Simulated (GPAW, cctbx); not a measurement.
# What do these deviations say about the bonding?

KNiF3, Pm-3m (no. 221), a = 4.0769 Å, b = 4.0769 Å, c = 4.0769 Å, α = 90.00°, β = 90.00°, γ = 90.00°.

```csv
atom,mult.,x,y,z
Ni1,1,1/2,1/2,1/2
K1,1,0,0,0
F1,3,0,1/2,1/2
```

The structure was built from the perovskite structure type, with a starting volume within about 10 % of a database entry's, and then relaxed; it need not be the stable form.

Absolute values of the static structure factors of the conventional cell from DFT (PBE, GPAW) against free spherical atoms, in electrons:

```
hkl  d (Å)  free atoms  crystal
010  4.077       16.88    17.01
011  2.883       30.48    30.25
111  2.354       11.09    11.61
020  2.038       50.52    51.05
021  1.823       13.24    13.45
121  1.664       24.53    24.63
022  1.441       40.22    40.39
122  1.359       10.98    11.13
030  1.359       10.98    10.96
031  1.289       21.25    21.24
```

**Question.** Which way does charge move, and which reflections show it best?

Project each element's phase sum on the total phase. |F| rises if density moves to atoms that scatter in phase and falls if it moves to atoms that scatter against it; the rule is for low angles, since changes of shape take over beyond. Where all elements are in phase the terms compete, and the compactness of the donor's and the acceptor's density matters too.

| hkl | Ni in phase | K in phase | F in phase | change (e) | (%) |
| --- | --- | --- | --- | --- | --- |
| 010 | +1.0 | -1.0 | +1.0 | +0.13 | +0.8 |
| 011 | +1.0 | +1.0 | -1.0 | -0.23 | -0.7 |
| 111 | -1.0 | +1.0 | +3.0 | +0.52 | +4.7 |
| 020 | +1.0 | +1.0 | +3.0 | +0.53 | +1.0 |
| 021 | +1.0 | -1.0 | +1.0 | +0.21 | +1.6 |
| 121 | +1.0 | +1.0 | -1.0 | +0.10 | +0.4 |
| 022 | +1.0 | +1.0 | +3.0 | +0.16 | +0.4 |
| 122 | +1.0 | -1.0 | +1.0 | +0.15 | +1.4 |

Low-angle reflections that set elements apart and change by more than 0.05 e: 010, 011, 111 and 021. The signs fit a gain of density on F and a loss on Ni and K. The best witness is 111, +4.7 %, where F enters with +3.0. The real-space density agrees: Voronoi charges Ni +0.26, K +0.20, F -0.15 e. The shortest bond, Ni–F, has Δρ = -0.05 e/Å³ at its midpoint, a depletion. Limits: a ferromagnetic start is the only order tried, and the real ground state may be antiferromagnetic or insulating; no Hubbard U on Ni.

What the underlying runs cost (KNiF3), on shared hosts:

| program | run | level | atoms | k-mesh | cutoff | hardware | wall time |
| --- | --- | --- | --- | --- | --- | --- | --- |
| GPAW | relaxation | PBE, spin-polarised | 5 | 4×4×4 | 900 eV | 4 MPI ranks of Arm Neoverse V2 | 46 s |
| GPAW | SCF and density | PBE, spin-polarised | 5 | 5×5×5 | 550 eV | 4 MPI ranks of Arm Neoverse V2 | 11 s |
| cctbx | structure factors | – | – | – | – | 1 thread of Arm Neoverse V2 | 0.27 s |

Each time is that of one step. Some steps read the files of earlier runs, which need not all be listed here.

[Outputs are excerpts: Python notices, other lines and further rows are left out; steps that failed or that the build refused (PBEsol, TPSS) are not shown.]

[Logs are printed without paths, hosts, clocks, repeated set-up lines and the standing remarks that a program may print on its own settings, such as how far it seeks lower states.]
